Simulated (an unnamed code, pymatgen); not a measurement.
**NaSrSCl, a series: the S site 3 moved along a free direction**

Space group P4/nmm (no. 129, origin choice 1), a = 4.5043 Å, c = 10.0637 Å.

| site | atom | x | y | z |
| --- | --- | --- | --- | --- |
| 2c | Sr | 1/2 | 0 | 0.1829 |
| 2a | Cl | 0 | 0 | 0 |
| 2c | S | 1/2 | 0 | 0.6678 |
| 2b | Na | 0 | 0 | 1/2 |

A made-up structure: cell and coordinates come from a PBE relaxation of a made-up starting structure.

Simulated with pymatgen: kinematic powder X-ray diffraction, neutral independent atoms without anomalous dispersion, Lorentz-polarisation factor of an unpolarised beam without monochromator; isotropic B of 0.55 Å² (Sr), 0.67 Å² (Cl), 0.82 Å² (S) and 0.63 Å² (Na).

Radiation: X-rays of λ = 0.3542 Å; lines of intensity 0.1 or more. Sites are counted in the order of the table. The series: the S site 3 moved along a free direction, symmetry kept. The site goes to (0.5000, 0.0000, 0.6645); (0.5000, 0.0000, 0.6546) at the smallest and largest shift.

Line positions don't change along the series; relative intensities do.

```
2θ (°)  hkl  shift (Å) = 0  0.0331  0.1323
  2.02  001           29.3    28.6    26.6
  4.03  002            1.1     0.9     0.4
  4.94  101           38.4    39.7    43.9
  6.05  102           86.6    89.4    98.1
  6.05  003            3.3     3.4     3.7
  6.38  110           15.4    15.7    16.6
  6.69  111            0.4     0.4     0.2
  7.55  112          100.0   100.0   100.0
  7.55  103            3.6     4.3     6.7
  8.07  004            1.3     1.2     0.8
  8.79  113           14.0    14.3    15.5
  9.02  200           53.3    54.3    57.4
  9.24  201            2.9     2.8     2.7
  9.25  104           41.5    41.3    39.9
  9.88  202            0.7     0.7     0.4
 10.10  005            2.9     3.2     4.3
 10.29  211           13.2    13.6    14.9
 10.29  114           15.5    16.6    20.1
 10.87  212           33.3    34.3    37.6
 10.87  203            3.8     3.9     4.3
 11.06  105            0.7     0.6     0.4
 11.77  213            2.1     2.4     3.7
 11.95  115            3.8     4.3     6.2
 12.12  204            1.4     1.2     0.8
 12.12  006            8.8     9.0     9.1
 12.77  220           18.1    18.4    19.4
 12.93  221            1.1     1.0     1.0
 12.93  214           30.1    29.9    29.0
 12.94  106            3.1     2.8     1.8
 13.40  222            0.4     0.4     0.2
 13.55  205            4.8     5.2     7.0
 13.70  301            2.9     3.0     3.3
 13.71  116            2.2     2.2     2.1
```

Among lines that reach an intensity of 2 and stay in both lists, at shift (Å) = 0.1323 103 rises most in proportion (3.6 to 6.7) and 106 falls most (3.1 to 1.8). Each list is scaled to its own strongest line, so a change of that line moves all others; ratios of lines are what counts.

**Question.** A further sample has I(103) = 5.05 and I(106) = 2.40. What is shift (Å)?

The ratio I(103)/I(106) runs 1.163 at 0, 1.567 at 0.0331, 3.808 at 0.1323. The sample's 2.104 interpolates to 0.066 on a logarithmic scale of the ratio; the value used was 0.0661.

Wall times in the study that this comes from, which may hold more runs than are used here (NaSrSCl), all on 4 threads of Arm Neoverse V1, shared host:

| program | run | level | atoms | k-mesh | cutoff | runs | wall time |
| --- | --- | --- | --- | --- | --- | --- | --- |
| pymatgen | X-ray powder pattern | – | – | – | – | 4 | 1.4 s each |
| unnamed code | cell relaxation | PBE | 8 | 6×6×3 | 420 eV | 1 | 15 s |

[Logs are printed without paths, hosts, clocks, repeated set-up lines and the standing remarks that a program may print on its own settings, such as how far it seeks lower states.]

[A formula made up here can match a known compound.]
